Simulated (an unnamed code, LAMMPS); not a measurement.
# Mg2+ triflate in trimethyl phosphate and diglyme at 340 K (131 atoms): cheaper and dearer calculations compared, part 2 of 3

Aim: see how far forces, energy, pressure and gap of Mg2+ triflate in trimethyl phosphate and diglyme at 340 K (131 atoms) move when the settings change, and what each change costs. A setting counts as converged where the r.m.s. difference of forces stays under 1 % of the r.m.s. force.

unnamed code; Kohn-Sham DFT, PBE+D3(BJ), PAW (set soft_2), plane waves.

The cell: 26 C, 28 O, 64 H, 4 P, 2 S, 6 F and 1 Mg. The network of contacts between molecules at the start is that of the classical potential that made the cell. The density was typed from a rule of thumb and may lie off the real one at this temperature. Only the Γ point is sampled in the main run, in a cell whose shortest periodic width is 12 Å.

So far. Step 4 (K-mesh 2×2×2): Forces differ from the reference by 1.5 meV/Å r.m.s., 0.15 % of their size, well within a tolerance of 1 %; the energy by +0.18 meV/atom. It took 93 s and 11 cycles; the reference's time can't be set against it, since the two runs asked for unlike analyses.

## 5. Cutoff 600 eV

A higher cutoff tests whether the basis of the reference is converged. It goes from 420 to 600 eV.

input.yaml reads:

```yaml
crystal:
  lattice:
    - [11.60494, 0.0, 0.0]
    - [0.0, 11.60494, 0.0]
    - [0.0, 0.0, 11.60494]
  atoms:
    [... the 131 atom lines of step 3 ...]
kpoints:
  mp_grid: { grid: [1, 1, 1] }
hamiltonian:
  xc: pbe
  dispersion: d3bj
scf:
  occupations: { method: fixed }
output:
  forces: true
  stress: true
  populations: true
  dos:
    method: { smearing: { sigma: 0.15 } }
    de: 0.1
    projected: { site_lists: { C: [C], F: [F], H: [H], Mg: [Mg], O: [O] } }
  eigenvalues: true
basis:
  ecutwfc: "600 eV"
```

Run with:

```
dft run input.yaml --threads 8 --pin off --max-ram 15872MiB --backend cpu --events-out ev --progress --plain --runs-dir out
```

Numbers of over 12 decimals in the logs are rounded to 6 here.

Output:

```text
[...]
Crystal: 131 atoms, lattice volume = 1562.891 Å³
Basis set: ecut = 600 eV, 52179 PW (Γ), exchange–correlation on 192×192×192 points (8 copies of the dense FFT grid, shifted against one another)
Bands: 341, of which v1, the nominal top of the filled ones, is band 210 counted from 1 (209 counted from 0)
Symmetry: 1 space group operations
[...]
k-points: 1
[...]
SCF iter   1: F=—  HF=-35031.425069 eV  |F-HF|=—  |Δ(HF+E_count)|=         —  Δρ=5.10e-3  dr2=5.24e-1  ethr=1.77e-3  ⟨swp⟩=5.0  Hψ=1285  notcnv=0  defer=127
[...]
SCF iter  10: F=—  HF=-35031.275101 eV  |F-HF|=—  |Δ(HF+E_count)|=   9.25e-8  Δρ=3.63e-6  dr2=1.87e-7  ethr=1.55e-10  ⟨swp⟩=3.0  Hψ=434  notcnv=0  defer=129
SCF iter  11: F=-35031.275101 eV  HF=-35031.275101 eV  |F-HF|=4.16e-9  |Δ(HF+E_count)|=   4.06e-8  Δρ=9.67e-7  dr2=1.51e-8  ethr=2.38e-11  ⟨swp⟩=21.0  Hψ=2798  notcnv=0
SCF 1 converged in 11 iterations: F = -35031.275101 eV  dr2 = 1.51e-8
[...]
SCF converged after 11 iterations
Free energy (F): -35031.275101 eV
[...]
Internal energy: -35031.275101 eV  (E = F + TS)
E sigma→0 (E₀):  -35031.275101 eV
Fermi energy:    -0.467745 eV
[...]
Σ components = -35031.275101   (vs F -35031.275101, Δ=0.00e0)
--- Forces (eV/Å), atoms counted from 1 ---
  atom   1  C      0.33312099    -0.21777742     0.48005840
  atom   2  O     -0.72321720     1.17630558     1.07776447
  atom   3  C     -0.75242461    -1.20591343    -1.33144990
  atom   4  C      1.45030939    -0.83015555     0.02524418
[...]
atom 131  Mg     0.62674563    -0.93002342     0.00143452
  max |Σ_I F_I| component: 7.19e-5 eV/Å
--- Stress (GPa, compression-positive) ---
        0.877256       0.365536      -0.451801
        0.365537       0.599983      -0.479702
       -0.451802      -0.479703       1.507458
  P = ⅓ Tr σ = 0.9949 GPa (9.949 kbar)
--- Band table (eV) ---
[...]
--- Löwdin populations: 131 sites ---
  site symbol       q [e]
     0      C      4.2226
     1      O      6.3380
     2      C      4.0659
[...]
130     Mg      8.3777
  spilling = 0.015757 (of n_electrons = 420.000000)
```

Run time: 20 s. Hardware: 8 threads of AMD EPYC 7R43, shared host; peak memory 3.1 GiB.

Forces differ from the reference by 4.7 meV/Å r.m.s., 0.48 % of their size, within a tolerance of 1 %; the energy by -3.5 meV/atom and the pressure by -0.023 GPa. It took 20 s and 11 cycles; the reference's time can't be set against it, since the two runs asked for unlike analyses.

## 6. Support functions high

With localised support functions most steps grow linearly with size, though the diagonalisation grows faster unless the density matrix is cut; this run measures error and cost at this size. Besides, the program derives a nominal cutoff of 795 eV for this run, against the reference's 420.

This step: Kohn-Sham DFT, PBE+D3(BJ), PAW (set soft_2), localised support functions (high) (unnamed code).

input.yaml, as its differences from that of step 5:

```diff
@@ -14,2 +14,4 @@
   occupations: { method: fixed }
+  eigensolver: { kind: { support_functions: { accuracy: high } } }
+  max_iter: 150
 output:
@@ -23,3 +25 @@
   eigenvalues: true
-basis:
-  ecutwfc: "600 eV"
```

Output:

```text
Warning: scf.eigensolver.kind.support_functions: disabling space-group detection — the functions' gradient is summed over unrotated k-points, so no spatial operation reduces the k-mesh or symmetrises the density; time reversal is kept, so that k and −k are solved as one point where they differ and the mesh holds both, and exact exchange and, on two spinor components, a DFT+U term hold to it where the run has them: [...]
Warning: basis.ecutwfc = 795 eV, auto-derived: no grid that the accuracy of the support functions lays serves the files at the lower one that their records recommend; a deck with other species or settings can derive another value
settings of this run that can trade accuracy for cost: scf.eigensolver.kind.support_functions [...]
[...]
Crystal: 131 atoms, lattice volume = 1562.891 Å³
Basis set: ecut = 795 eV, 79501 PW (Γ), exchange–correlation on 250×250×250 points (8 copies of the dense FFT grid, shifted against one another)
Bands: 252, of which v1, the nominal top of the filled ones, is band 210 counted from 1 (209 counted from 0)
Symmetry: 1 space group operations
k-points: 1
[...]
SCF iter   1: F=—  HF=-35118.545816 eV  |F-HF|=—  |Δ(HF+E_count)|=         —  Δρ=1.95e-1  dr2=1.35e3  ethr=1.00e-1
[...]
SCF iter  20: F=—  HF=-35031.410464 eV  |F-HF|=—  |Δ(HF+E_count)|=   4.97e-4  Δρ=1.19e-6  dr2=3.41e-8  ethr=2.10e-11  κ⁻¹=1.5e-5(r=7)
SCF iter  21: F=-35031.410751 eV  HF=-35031.410751 eV  |F-HF|=4.55e-9  |Δ(HF+E_count)|=   2.87e-4  Δρ=6.04e-7  dr2=1.08e-8  ethr=8.12e-12
SCF 1 converged in 21 iterations: F = -35031.413731 eV  dr2 = 1.08e-8
[...]
output.dos: on the support functions the solved levels are converged up to 6.480 eV from the Fermi level, so that the curves end at 5.649 eV, below the run's highest bands: a larger scf.n_extra_bands or scf.max_iter (beside forces or a stress its default or more) can extend them
SCF converged after 21 iterations
Stability not checked: this state was not tested for a lower state beside it, because the mixer in use, unlike msr1, does not test its closes by its own steps (another_mixer; see scf.mixing.algorithm and scf.lower_state_search)
Free energy (F): -35031.413731 eV
[...]
Internal energy: -35031.413731 eV  (E = F + TS)
E sigma→0 (E₀):  -35031.413731 eV
Fermi energy:    -0.467950 eV
[...]
Σ components = -35031.413731   (vs F -35031.413731, Δ=0.00e0)
--- Forces (eV/Å), atoms counted from 1 ---
  atom   1  C      0.33312193    -0.21758905     0.48027393
  atom   2  O     -0.72324007     1.17685807     1.07932448
  atom   3  C     -0.75205846    -1.20665815    -1.33166611
  atom   4  C      1.45019093    -0.82973694     0.02488182
[...]
atom 131  Mg     0.62666872    -0.92995989     0.00143680
  max |Σ_I F_I| component: 5.25e-4 eV/Å
--- Stress (GPa, compression-positive) ---
        0.869834       0.365721      -0.451797
        0.365722       0.593511      -0.480306
       -0.451799      -0.480307       1.499781
  P = ⅓ Tr σ = 0.9877 GPa (9.877 kbar)
--- Band table (eV) ---
[...]
--- Löwdin populations: 131 sites ---
  site symbol       q [e]
     0      C      4.2226
     1      O      6.3380
     2      C      4.0659
[...]
130     Mg      8.3777
  spilling = 0.015755 (of n_electrons = 420.000000)
[...]
```

Run time: 8.6 min. Hardware: 8 threads; peak memory 14 GiB.

The program notes that the band table was not solved further than the SCF left it, no search for missed states was made and it switched symmetry off.

Keys that differ from the reference: support_functions.accuracy = "high" and scf.max_iter = 150.

Forces differ from the reference by 5.1 meV/Å r.m.s., 0.52 % of their size, within a tolerance of 1 %; the energy by -4.5 meV/atom and the pressure by -0.030 GPa. It took 8.6 min and 21 cycles; the reference's time can't be set against it, since the two runs asked for unlike analyses.

## 7. Functional LDA (no dispersion)

LDA has no gradient correction and tends to overbind. Besides, the dispersion term is dropped.

This step: Kohn-Sham DFT, LDA, PAW (set soft_2), plane waves (unnamed code).

input.yaml, the sections that differ from step 6:

```yaml
hamiltonian:
  xc: lda
scf:
  occupations: { method: fixed }
output:
  forces: true
  stress: true
  populations: intrinsic
  dos:
    method: { smearing: { sigma: 0.15 } }
    de: 0.1
    projected: { site_lists: { C: [C], F: [F], H: [H], Mg: [Mg], O: [O] } }
  eigenvalues: true
# crystal, kpoints: as in step 6
```

Output:

```text
[...]
Crystal: 131 atoms, lattice volume = 1562.891 Å³
Basis set: ecut = 420 eV, 30647 PW (Γ)
Bands: 341, of which v1, the nominal top of the filled ones, is band 210 counted from 1 (209 counted from 0)
Symmetry: 1 space group operations
[...]
k-points: 1
[...]
SCF iter   1: F=—  HF=-34161.048564 eV  |F-HF|=—  |Δ(HF+E_count)|=         —  Δρ=1.03e-2  dr2=1.31e0  ethr=1.77e-3  ⟨swp⟩=5.0  Hψ=1334  notcnv=0  defer=127
[...]
SCF iter  10: F=—  HF=-34160.571416 eV  |F-HF|=—  |Δ(HF+E_count)|=   1.82e-6  Δρ=6.17e-6  dr2=5.65e-7  ethr=3.25e-10  ⟨swp⟩=3.0  Hψ=404  notcnv=0  defer=129
SCF iter  11: F=-34160.571416 eV  HF=-34160.571416 eV  |F-HF|=6.00e-8  |Δ(HF+E_count)|=   2.19e-7  Δρ=1.60e-6  dr2=4.66e-8  ethr=2.38e-11  ⟨swp⟩=20.0  Hψ=3012  notcnv=0
SCF 1 converged in 11 iterations: F = -34160.571416 eV  dr2 = 4.66e-8
[...]
SCF converged after 11 iterations
Free energy (F): -34160.571416 eV
[...]
Internal energy: -34160.571416 eV  (E = F + TS)
E sigma→0 (E₀):  -34160.571416 eV
Fermi energy:    -0.648387 eV
[...]
Σ components = -34160.571416   (vs F -34160.571416, Δ=0.00e0)
--- Forces (eV/Å), atoms counted from 1 ---
  atom   1  C     -0.34304576     0.23823570     0.31138755
  atom   2  O     -0.47515400     1.20881911     1.68231466
  atom   3  C     -0.88334096    -1.25781067    -2.14302800
  atom   4  C      2.19750673    -0.64289584    -0.46601461
[...]
atom 131  Mg     0.55444590    -0.87326366     0.02607539
  max |Σ_I F_I| component: 1.64e-4 eV/Å
--- Stress (GPa, compression-positive) ---
       -1.395740       0.472123      -0.498499
        0.472123      -1.655299      -0.348075
       -0.498499      -0.348075      -1.086534
  P = ⅓ Tr σ = -1.3792 GPa (-13.792 kbar)
--- Band table (eV) ---
[...]
--- intrinsic populations: 131 sites ---
  site symbol       q [e]
     0      C      4.3281
     1      O      6.3843
     2      C      4.1503
[...]
130     Mg      8.4006
  spilling = 0.000000 (of n_electrons = 420.000000)
```

Wall time 16 s (8 threads); peak memory 1.9 GiB.

Keys that differ from the reference: hamiltonian.dispersion removed and hamiltonian.xc = "lda".

Forces differ from the reference by 310 meV/Å r.m.s., 32 % of their size; the pressure by -2.4 GPa and the gap by -0.25 eV.

## 8. Changed: crystal.symmetry.detect = false

Changed here: crystal.symmetry.detect = false.

This step: Kohn-Sham DFT, PBE+D3(BJ), PAW (set soft_2), plane waves (unnamed code).

input.yaml, as its differences from that of step 7:

```diff
@@ -7,2 +7,3 @@
     [... the 131 atom lines of step 3 ...]
+  symmetry: { detect: false }
 kpoints:
@@ -10,3 +11,4 @@
 hamiltonian:
-  xc: lda
+  xc: pbe
+  dispersion: d3bj
 scf:
@@ -16,5 +18,5 @@
   stress: true
-  populations: intrinsic
+  populations: true
   dos:
-    method: { smearing: { sigma: 0.15 } }
+    method: { smearing: { sigma: 0.08 } }
     de: 0.1
```

Output:

```text
[...]
Crystal: 131 atoms, lattice volume = 1562.891 Å³
Basis set: ecut = 420 eV, 30647 PW (Γ), exchange–correlation on 160×160×160 points (8 copies of the dense FFT grid, shifted against one another)
Bands: 341, of which v1, the nominal top of the filled ones, is band 210 counted from 1 (209 counted from 0)
Symmetry: 1 space group operations
k-points: 1
[...]
SCF iter   1: F=—  HF=-35030.969126 eV  |F-HF|=—  |Δ(HF+E_count)|=         —  Δρ=4.98e-3  dr2=5.19e-1  ethr=1.77e-3  ⟨swp⟩=5.0  Hψ=1285  notcnv=0  defer=127
[...]
SCF iter  11: F=-35030.820582 eV  HF=-35030.820582 eV  |F-HF|=5.53e-9  |Δ(HF+E_count)|=   3.75e-8  Δρ=1.03e-6  dr2=1.65e-8  ethr=2.38e-11  ⟨swp⟩=21.0  Hψ=2796  notcnv=0
SCF 1 converged in 11 iterations: F = -35030.820582 eV  dr2 = 1.65e-8
[...]
SCF converged after 11 iterations
Free energy (F): -35030.820582 eV
[...]
Internal energy: -35030.820582 eV  (E = F + TS)
E sigma→0 (E₀):  -35030.820582 eV
Fermi energy:    -0.466805 eV
[...]
--- Forces (eV/Å), atoms counted from 1 ---
  atom   1  C      0.32584541    -0.21377939     0.47954520
  atom   2  O     -0.72431529     1.17849450     1.07955559
  atom   3  C     -0.75702706    -1.20393890    -1.34283247
  atom   4  C      1.46311342    -0.83068557     0.02214708
  atom   5  O     -0.33640759    -1.23457952     0.61929781
  atom   6  C     -1.88700690     0.97654151    -0.25418617
  atom   7  C      1.68857027    -1.30764311     1.42500774
  atom   8  O     -0.02910806     0.53999405     1.09447341
  atom   9  C     -1.54867474    -1.70027460    -2.62928971
  atom  10  H      0.07788384    -0.37468298     0.13961823
  atom  11  H     -0.19071133    -0.03352104    -0.67391168
  atom  12  H      0.11959006     0.24217027     0.04871130
  atom  13  H     -0.06834826     0.14374249     0.18138300
  atom  14  H      0.47911102     0.50396165    -0.14047369
[...]
atom 130  F     -0.27264689     1.02137938     0.16645128
  atom 131  Mg     0.62684684    -0.92982940     0.00171756
  max |Σ_I F_I| component: 8.18e-5 eV/Å
--- Stress (GPa, compression-positive) ---
        0.902657       0.368090      -0.450950
        0.368091       0.622456      -0.477142
       -0.450951      -0.477142       1.527496
  P = ⅓ Tr σ = 1.0175 GPa (10.175 kbar)
--- Band table (eV) ---
[...]
--- Löwdin populations: 131 sites ---
  site symbol       q [e]
     0      C      4.2227
     1      O      6.3384
     2      C      4.0659
[...]
130     Mg      8.3775
  spilling = 0.015739 (of n_electrons = 420.000000)
```

Run time: 16 s. Hardware: 8 threads; peak memory 2 GiB.

Forces differ from the reference by 0 meV/Å r.m.s., 0 % of their size. It took 16 s and 11 cycles; the reference's time can't be set against it, since the two runs asked for unlike analyses.

## 9. Cost against change

Each row is set against the plane-wave reference (Kohn-Sham DFT, PBE+D3(BJ), PAW (set soft_2), plane waves; r.m.s. force component 0.983 eV/Å). Energies are set beside the reference only for runs with its functional, potentials and electron count. The program adds a Pulay correction for the finite basis to its stress, so pressure follows the cutoff otherwise than in a code without one. Times are for 8 threads of AMD EPYC 7R43, shared host. The reference's time includes ELF and grids, which some other runs skip.

```
                            run  Δ force, r.m.s. (meV/Å)  share of r.m.s. force (%)  Δ energy (meV/atom)  Δ pressure (GPa)  Δ gap (eV)  cycles     time  host memory (GiB)
                      reference                        -                          -                    -                 -           -      11     12 s                2.0
                   k-mesh 2×2×2                     1.46                      0.148                0.176            5.0e-4     -0.0012      11     93 s                 12
                  cutoff 600 eV                     4.70                      0.478                -3.47           -0.0226       0.001      11     20 s                3.1
         support functions high                     5.15                      0.523                -4.53           -0.0298       0.001      21  8.6 min                 14
 functional LDA (no dispersion)                      310                       31.5                    -             -2.40      -0.251      11     16 s                1.9
crystal.symmetry.detect = false                        0                          0                    -                 0           0      11     16 s                  2
```

[end of part 2 of 3]

[Logs are printed without paths, hosts, clocks, repeated set-up lines and the standing remarks that a program may print on its own settings, such as how far it seeks lower states.]

[Hosts, paths, dates, database ids (printed as entryN), source tags and the programs' standing remarks are cut or masked in the printed files.]
